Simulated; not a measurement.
# In2S2 monolayer in a perpendicular field, part 2 of 2

Wanted: the out-of-plane response of the In2S2 monolayer. A positive field points along +c.

Plane-wave DFT, PBE-D3(BJ), built-in PAW.

So far. Step 2 (Relaxation): The lattice constant a goes from 3.900 to 3.874 Å.

### Step 3. Atoms held, field 0

A sawtooth potential applies the field, turning back in the middle of the vacuum. With the dipole correction the typed value is the field outside the slab. The induced dipole is small, so the SCF threshold is tight.

The cell differs from the one that the last finished run ended in (c 41.013 → 23.188 Å).

File input.yaml:

```yaml
crystal:
  lattice:
    - [3.8741386653, 0.0, 0.0]
    - [-1.9370693326, 3.3551025019, 0.0]
    - [0.0, 0.0, 23.1875499268]
  atoms:
    - { symbol: S, position: [0.3333333333, 0.6666666667, 0.388139326] }
    - { symbol: In, position: [0.0, 0.0, 0.4396581095] }
    - { symbol: In, position: [0.0, 0.0, 0.5603418905] }
    - { symbol: S, position: [0.3333333333, 0.6666666667, 0.611860674] }
kpoints:
  mp_grid: { grid: [12, 12, 1] }
  band_path:
    path: [[0, 0, 0], [0.5, 0, 0], [0.33333333, 0.33333333, 0], [0, 0, 0]]
    npoints: 16
hamiltonian:
  xc: pbe
  dispersion: d3bj
scf:
  occupations: { method: fermi_dirac, width: 0.02585 }
  convergence: { dr2_threshold: 1.0e-10 }
efield:
  axis: 3
  dipole_correction: true
  ramp_position: 0.97
  ramp_width: 0.06
  amplitude: 0
output:
  dos: { projected: true, e_range: [-6, 5] }
  write_potential: true
  write_density: true
  volumetric_format: npy
  elf: true
```

Launch:

```console
> dft run input.yaml --threads 2 --pin off --max-ram 3072MiB --backend cpu --events-out ev --progress --plain --runs-dir out
```

Numbers of over 12 decimals in the logs are rounded to 6 here.

The log of the run:

```text
[...]
Crystal: 4 atoms, lattice volume = 301.395 Å³
Basis set: ecut = 420 eV, 5957 PW (Γ)
Bands: 23, of which v1, the nominal top of the filled ones, is band 19 counted from 1 (18 counted from 0)
Symmetry: 6 space group operations
k-points: 19 of 144 (time reversal used)
[...]
SCF iter   1: F=—  HF=-13002.774039 eV  |F-HF|=—  |Δ(HF+E_count)|=         —  Δρ=1.13e-3  dr2=6.25e-3  ethr=1.77e-3  p=0.000 e·Å  D=5.81e-14 V/Å  ΔV_dip=-0.00 eV  dr2_dipole=3.88e-8  V_vac-E_F(+/−)=5.36/5.36 eV  ⟨swp⟩=9.1  Hψ=2558  notcnv=0
efield: sawtooth ramp at fractional position 0.9700 (set: `efield.ramp_position`, or a place that a band, a saddle search or an elastic batch's reference lends), width 0.0600; the density the first Hamiltonian is built on has a dipole p = 0.000 e·Å; the dipole correction subtracts the counter field D = 5.81e-14 V/Å, which shifts the + side's vacuum level by -0.00 eV against the − side's; the planar-averaged density in the ramp window peaks in size at 4.0e-6 e/Å³
[...]
SCF iter   2: F=—  HF=-13002.772772 eV  |F-HF|=—  |Δ(HF+E_count)|=   1.27e-3  Δρ=3.72e-4  dr2=1.02e-3  ethr=1.65e-5  p=-0.000 e·Å  D=-5.74e-5 V/Å  ΔV_dip=0.00 eV  dr2_dipole=2.51e-7  V_vac-E_F(+/−)=5.40/5.39 eV  ⟨swp⟩=2.0  Hψ=932  notcnv=0
[...]
SCF iter  10: F=-13002.773234 eV  HF=-13002.773234 eV  |F-HF|=0.00e0  |Δ(HF+E_count)|=  1.87e-10  Δρ=4.88e-8  dr2=8.83e-12  ethr=1.00e-12  p=0.000 e·Å  D=3.15e-8 V/Å  ΔV_dip=-0.00 eV  dr2_dipole=6.00e-14  V_vac-E_F(+/−)=5.44/5.44 eV  ⟨swp⟩=3.1  Hψ=986  notcnv=0
SCF 1 converged in 10 iterations: F = -13002.773234 eV  dr2 = 8.83e-12
[...]
NSCF: frozen V_eff on 49 k-points
efield: sawtooth ramp at fractional position 0.9700 (kept from the solve that this one continues, or follows in the run), width 0.0600; the density the first Hamiltonian is built on has a dipole p = 0.000 e·Å; the dipole correction subtracts the counter field D = 3.15e-8 V/Å, which shifts the + side's vacuum level by -0.00 eV against the − side's; the planar-averaged density in the ramp window peaks in size at 1.2e-7 e/Å³
[...]
SCF converged after 10 iterations
Free energy (F): -13002.773234 eV
[...]
Internal energy: -13002.773234 eV  (E = F + TS)
E sigma→0 (E₀):  -13002.773234 eV
Fermi energy:    -1.202833 eV
Dipole field:    D = 0.000000 V/Å  (p = 0.000000 e·Å, saw-weighted, corrected)
Work function:   Φ+ = 5.4400 eV   Φ− = 5.4400 eV
Levels:          The Fermi level and band energies are counted from a zero that moves with the ramp; work functions are not
[...]
--- Band table (eV; the first three rows and the last of 19) ---
  k-point 0: bands = [... 15 lower, -2.8846, -2.8232, -2.8232, -2.2584, -0.3132, 1.1228, 3.4525, 3.4525]
  k-point 1: bands = [... 15 lower, -3.1690, -2.9643, -2.8942, -2.2123, 0.0022, 1.4606, 3.0154, 3.5166]
  k-point 2: bands = [... 15 lower, -3.7468, -3.1704, -3.0786, -2.1733, 0.5355, 1.7844, 2.5974, 3.5453]
  k-point 18: bands = [... 15 lower, -5.1168, -3.9537, -3.5446, -3.0600, 0.5584, 1.3690, 2.0948, 3.1400]
```

Elapsed: 7.5 s, on 2 threads of Intel Xeon 6975P-C (Granite Rapids), shared host; peak memory 0.6 GiB; 15 s of CPU time.

This step gave:

* dipole along the normal: 4.99e-7 e·Å
* gap along the path: 1.856 eV
* smallest direct gap along the path: 1.945 eV
* ionisation energy, upper face: 6.407 eV
* electron affinity, upper face: 4.550 eV
* gap, the smaller of path and mesh: 1.856 eV

Running mean over a fixed 2.8 Å (it still follows the layers) of the planar mean; the ramp of the sawtooth is left out. Table of electron's electrostatic potential energy less the Fermi level by z:

```
z (Å)  electron's electrostatic potential energy less the Fermi level (eV)
    3                                                                 5.44
    4                                                                 5.44
    5                                                                 5.44
    6                                                                 5.41
    7                                                                 4.81
    8                                                                 1.28
    9                                                                -3.52
   10                                                                -5.35
   11                                                                -3.01
   12                                                                -2.80
   13                                                                -4.96
   14                                                                -4.32
   15                                                                0.398
   16                                                                 4.37
   17                                                                 5.39
   18                                                                 5.44
   19                                                                 5.44
   20                                                                 5.44
```

The density of states has structure finer than the step of the table below, so its rows give means over 0.25 eV, whole bins alone (the curve runs from -6 to 2.88 eV). Peaks (eV: height): -5.640: 7.55, -3.630: 8.35, -2.770: 14.0, -2.500: 11.3, -1.730: 5.56, -0.980: 15.1, 1.830: 5.63.

The density of states by energy, zero at the Fermi level of the run, which the smearing sets inside the gap; means over each step:

```csv
energy (eV),density of states (states/eV a cell)
-5.75,2.13
-5.50,1.80
-5.25,0.920
-5.00,0.695
-4.75,0.591
-4.50,0.536
-4.25,0.684
-4.00,1.50
-3.75,2.39
-3.50,4.26
-3.25,1.73
-3.00,3.92
-2.75,6.12
-2.50,6.83
-2.25,2.66
-2.00,1.93
-1.75,3.11
-1.50,1.64
-1.25,1.53
-1.00,3.33
-0.75,0
-0.50,0
-0.25,0
0.00,0
0.25,0
0.50,0
0.75,3.6e-5
1.00,0.0933
1.25,0.227
1.50,0.948
1.75,2.84
2.00,4.27
2.25,3.56
2.50,2.40
2.75,0.813
```

Projected DOS per atom over height of the atomic layer and energy from the Fermi level. Layers: S In In S from below.

Ten even steps from '_' (0.00 states/eV) to '@' (2.80 states/eV), each cell a mean:
```
__....__
::----::
::----::
________
________
________
________
________
________
::____::
........
--....--
--____--
@@....@@
++....++
--....--
--....--
..____..
________
________
........
........
```
Columns: height of the atomic layer (Å) from 9 to 14.2 (not evenly spaced); rows upwards: energy from the Fermi level (eV) from -5.96 to 2.86.

The electronic bands at the labelled points (eV, zero at the Fermi level of the run, which the smearing sets inside the gap):

```
  point  band 16  band 17  band 18  band 19  band 20  band 21  band 22  band 23
      Γ    -1.68    -1.62    -1.62    -1.06     0.89     2.33     4.66     4.66
halfway    -2.80    -2.23    -2.11    -1.02     2.04     2.33     4.21     4.24
      M    -2.68    -2.58    -2.52    -1.78     1.47     1.79     3.50     3.97
halfway    -3.32    -2.94    -2.42    -1.77     1.81     2.27     3.73     4.10
      K    -3.91    -2.75    -2.34    -1.86     1.76     2.57     3.30     4.34
halfway    -2.74    -2.72    -2.52    -1.05     2.32     2.64     3.88     4.61
      Γ    -1.68    -1.62    -1.62    -1.06     0.89     2.33     4.66     4.66
```

Electrostatic potential energy in the ca plane at fractional y = 0.667, with atoms of S within 0.2 Å of it. With pseudopotentials it is smooth inside the atoms' cores, unlike the true potential.

Ten even steps from '0' (-35 eV) to '9' (4 eV), each cell a mean:
```
99999999999999999999988777899877788999999999
99999999999999999999987767888876788999999999
99999999999999999999988778899887788999999999
99999999999999999998888888999988888889999999
99999999999999999986336889999998863368999999
99999999999999999971001799999999710017999999
99999999999999999960100699999998601106999999
99999999999999999971002799999999720017999999
99999999999999999986446889999998864468999999
99999999999999999999888888899888888899999999
```
Columns run along c (16.0 Å, from fractional 0.07 to 0.76 of the cell; values clipped at the 3rd and 97th percentile), rows up along a (3.9 Å). Atoms in or near the plane, at fractional coordinates: S at (0.39, 0.33), S at (0.61, 0.33).

ELF in the ca plane at fractional y = 0.667, with atoms of S within 0.2 Å of it. It is the smooth field of the valence electrons, not physical close to the nuclei.

Values, 6 rows by 16 columns, each cell a mean:
```
0.00 0.00 0.00 0.00 0.00 0.01 0.06 0.18 0.20 0.31 0.39 0.22 0.19 0.10 0.02 0.00
0.00 0.00 0.00 0.00 0.00 0.02 0.16 0.33 0.23 0.29 0.35 0.21 0.32 0.23 0.05 0.00
0.00 0.00 0.00 0.00 0.01 0.19 0.68 0.81 0.57 0.17 0.14 0.39 0.78 0.77 0.35 0.03
0.00 0.00 0.00 0.00 0.03 0.36 0.86 0.45 0.68 0.14 0.05 0.54 0.44 0.85 0.58 0.08
0.00 0.00 0.00 0.00 0.02 0.33 0.84 0.62 0.68 0.14 0.06 0.52 0.60 0.86 0.54 0.07
0.00 0.00 0.00 0.00 0.01 0.13 0.55 0.73 0.45 0.20 0.20 0.31 0.69 0.66 0.25 0.02
```
Columns run along c (16.0 Å, from fractional 0.07 to 0.76 of the cell), rows up along a (3.9 Å). Atoms in or near the plane, at fractional coordinates: S at (0.39, 0.33), S at (0.61, 0.33).

Valence density in the ca plane at fractional y = 0.667, with atoms of S within 0.2 Å of it. It is the smooth field of the valence electrons, not physical close to the nuclei.

Ten even steps from '0' (0.0 e/Å³) to '9' (1.1 e/Å³), each cell a mean:
```
00000000000000000000011221100112211000000000
00000000000000000000001221100112210000000000
00000000000000000000111211000011211100000000
00000000000000000001332210000001223210000000
00000000000000000025775310000001368752000000
00000000000000000149888410000001488894100000
00000000000000000159348510000001584495100000
00000000000000000149888410000001488884100000
00000000000000000024675210000001357642000000
00000000000000000001222211000011222210000000
```
Columns run along c (16.0 Å, from fractional 0.07 to 0.76 of the cell), rows up along a (3.9 Å). Atoms in or near the plane, at fractional coordinates: S at (0.39, 0.33), S at (0.61, 0.33).

The gap is 1.86 eV, with the valence edge 6.41 eV and the conduction edge 4.55 eV under the upper vacuum level.

### Step 4. Atoms held, field 0.1 V/Å

input.yaml: that of step 3 with these lines changed.

```diff
@@ -26,5 +26,4 @@
   ramp_width: 0.06
-  amplitude: 0
+  amplitude: 0.1
 output:
-  dos: { projected: true, e_range: [-6, 5] }
   write_potential: true
@@ -32,2 +31 @@
   volumetric_format: npy
-  elf: true
```

The log of the run:

```text
[...]
Crystal: 4 atoms, lattice volume = 301.395 Å³
Basis set: ecut = 420 eV, 5957 PW (Γ)
Bands: 23, of which v1, the nominal top of the filled ones, is band 19 counted from 1 (18 counted from 0)
Symmetry: 6 space group operations
k-points: 19 of 144 (time reversal used)
[...]
--- Band table (eV; the first three rows and the last of 19) ---
  k-point 0: bands = [... 15 lower, -2.8907, -2.8178, -2.8178, -2.2590, -0.3138, 1.1225, 3.4519, 3.4519]
  k-point 1: bands = [... 15 lower, -3.1643, -2.9699, -2.8895, -2.2128, 0.0015, 1.4603, 3.0131, 3.5160]
  k-point 2: bands = [... 15 lower, -3.7453, -3.1748, -3.0750, -2.1737, 0.5349, 1.7838, 2.5964, 3.5359]
  k-point 18: bands = [... 15 lower, -5.1161, -3.9556, -3.5436, -3.0604, 0.5579, 1.3685, 2.0942, 3.1395]
[key lines of the parts left out:]
SCF converged after 13 iterations
Free energy (F): -13002.775677 eV
Fermi energy:    -1.203319 eV
Dipole field:    D = 0.029333 V/Å  (p = 0.048858 e·Å, saw-weighted, corrected)
```

Wall time 8.2 s (2 threads); peak memory 0.56 GiB.

The dipole is 0.0489 e·Å, and the gap 1.856 eV.

### Step 5. Single point, field -0.1 V/Å

input.yaml: that of step 4 with these lines changed.

```diff
@@ -26,3 +26,3 @@
   ramp_width: 0.06
-  amplitude: 0.1
+  amplitude: -0.1
 output:
```

The log of the run:

```text
[...]
Crystal: 4 atoms, lattice volume = 301.395 Å³
Basis set: ecut = 420 eV, 5957 PW (Γ)
Bands: 23, of which v1, the nominal top of the filled ones, is band 19 counted from 1 (18 counted from 0)
Symmetry: 6 space group operations
k-points: 19 of 144 (time reversal used)
[...]
--- Band table (eV; the first three rows and the last of 19) ---
  k-point 0: bands = [... 15 lower, -2.8907, -2.8178, -2.8178, -2.2590, -0.3138, 1.1225, 3.4519, 3.4519]
  k-point 1: bands = [... 15 lower, -3.1643, -2.9699, -2.8895, -2.2128, 0.0015, 1.4603, 3.0131, 3.5160]
  k-point 2: bands = [... 15 lower, -3.7453, -3.1748, -3.0750, -2.1737, 0.5349, 1.7838, 2.5964, 3.5359]
  k-point 18: bands = [... 15 lower, -5.1161, -3.9556, -3.5436, -3.0604, 0.5579, 1.3685, 2.0942, 3.1395]
[key lines of the parts left out:]
SCF converged after 13 iterations
Free energy (F): -13002.775677 eV
Fermi energy:    -1.203319 eV
Dipole field:    D = -0.029332 V/Å  (p = -0.048856 e·Å, saw-weighted, corrected)
```

Wall time 7.7 s (2 threads); peak memory 0.55 GiB.

The dipole is -0.0489 e·Å, and the gap 1.856 eV.

### Step 6. Response, atoms held

This step: plane-wave DFT, PBE-D3(BJ), built-in PAW; response to a field along the normal, atoms held.

The dipoles give the slope, and the difference of two potentials shows where the field is screened.

Numbers from this step:

| Quantity | Value |
| --- | --- |
| equivalent conductor thickness p/(ε₀AE) | 6.802 Å |
| distance between the outer atoms | 5.188 Å |

The dipole of the cell by applied field:

```csv
applied field (V/Å),dipole of the cell (e·Å)
-0.1000,-0.0489
0.0000,5.0e-7
0.1000,0.0489
```

Local field over the applied field, running mean. From the potentials at -0.1 and 0.1 V/Å; running mean over 2.5 Å. Local field over applied field against z:

| z (Å) | local field over applied field |
| --- | --- |
| 4.06 | 1.000 |
| 4.49 | 0.999 |
| 4.93 | 0.998 |
| 5.22 | 0.995 |
| 5.65 | 0.988 |
| 6.09 | 0.970 |
| 6.52 | 0.928 |
| 6.96 | 0.847 |
| 7.25 | 0.768 |
| 7.68 | 0.625 |
| 8.12 | 0.472 |
| 8.55 | 0.320 |
| 8.99 | 0.194 |
| 9.42 | 0.118 |
| 9.71 | 0.0955 |
| 10.14 | 0.0813 |
| 10.58 | 0.0766 |
| 11.01 | 0.0878 |
| 11.45 | 0.104 |
| 11.74 | 0.104 |
| 12.17 | 0.0878 |
| 12.61 | 0.0766 |
| 13.04 | 0.0813 |
| 13.48 | 0.0955 |
| 13.77 | 0.118 |
| 14.20 | 0.194 |
| 14.64 | 0.320 |
| 15.07 | 0.472 |
| 15.51 | 0.625 |
| 15.94 | 0.768 |
| 16.23 | 0.847 |
| 16.67 | 0.928 |
| 17.10 | 0.970 |
| 17.54 | 0.988 |
| 17.97 | 0.995 |
| 18.26 | 0.998 |
| 18.70 | 0.999 |
| 19.13 | 1.000 |

Electrons, planar mean, per unit field. Table of induced electron density by z:

```
z (Å)  induced electron density (e/Å³ per V/Å)
 4.06                                   1.2e-6
 4.49                                   3.4e-6
 4.93                                   9.6e-6
 5.22                                   1.9e-5
 5.65                                   5.2e-5
 6.09                                   1.4e-4
 6.52                                   3.5e-4
 6.96                                   8.3e-4
 7.25                                  0.00141
 7.68                                  0.00272
 8.12                                  0.00358
 8.55                                  0.00222
 8.99                                   8.4e-4
 9.42                                   6.4e-4
 9.71                                   4.6e-5
10.14                                 -0.00107
10.58                                  -4.5e-4
11.01                                   8.4e-4
11.45                                   4.1e-4
11.74                                  -4.1e-4
12.17                                  -8.4e-4
12.61                                   4.5e-4
13.04                                  0.00107
13.48                                  -4.6e-5
13.77                                  -6.4e-4
14.20                                  -8.4e-4
14.64                                 -0.00222
15.07                                 -0.00358
15.51                                 -0.00272
15.94                                 -0.00141
16.23                                  -8.3e-4
16.67                                  -3.5e-4
17.10                                  -1.4e-4
17.54                                  -5.2e-5
17.97                                  -1.9e-5
18.26                                  -9.6e-6
18.70                                  -3.4e-6
19.13                                  -1.2e-6
```

The smaller of the gaps on the path and on the k-mesh, counted as 0 under 0.03 eV. The gap stays at 1.86 eV for applied field from -0.1 to 0.1 V/Å.

By hand: between -0.1 and 0.1 V/Å the dipole changes by 0.09771 e·Å, a slope of 0.4886 e·Å²/V. A perfect conductor of thickness t has p = ε₀AEt, so t = 180.95 × 0.4886 / 12.998 = 6.80 Å (e/ε₀ = 180.95 V·Å, A in Å²).

The induced dipole is that of a conductor 6.80 Å thick.

### Step 7. Summary of results

```yaml
gap_without_field: 1.86 eV
ionisation_energy_upper_face: 6.41 eV
electron_affinity_upper_face: 4.55 eV
equivalent_conductor_thickness_atoms_held: 6.80 Å
```

**Reading.** The induced dipole equals that of a perfect conductor 6.80 Å thick, while the outer atoms lie 5.19 Å apart; an out-of-plane ε follows only once a thickness t is chosen, by 1 − 1/ε = 6.80 Å / t. The gap stays within 0.01 eV of 1.86 eV over the fields run, up to 0.1 V/Å in size. Semilocal functionals give gaps that are too small, and excitons are not included. Spin-orbit coupling is left out, which matters for the bands of elements this heavy.

[Logs are printed without paths, hosts, clocks, repeated set-up lines and the standing remarks that a program may print on its own settings, such as how far it seeks lower states.]

[Hosts, paths, dates, database ids (printed as entryN), source tags and the programs' standing remarks are cut or masked in the printed files.]

[Maps of the electrostatic potential energy from the program leave out the sawtooth potential of an applied field or a dipole correction, so their vacuum need not be flat; planar profiles and work functions include it.]

[The density of states shown here was stored with 400 of the rows of the run's finer table, so its peaks can read low, often by over a quarter, or be missed, and its means over a window can be off by a tenth or more.]
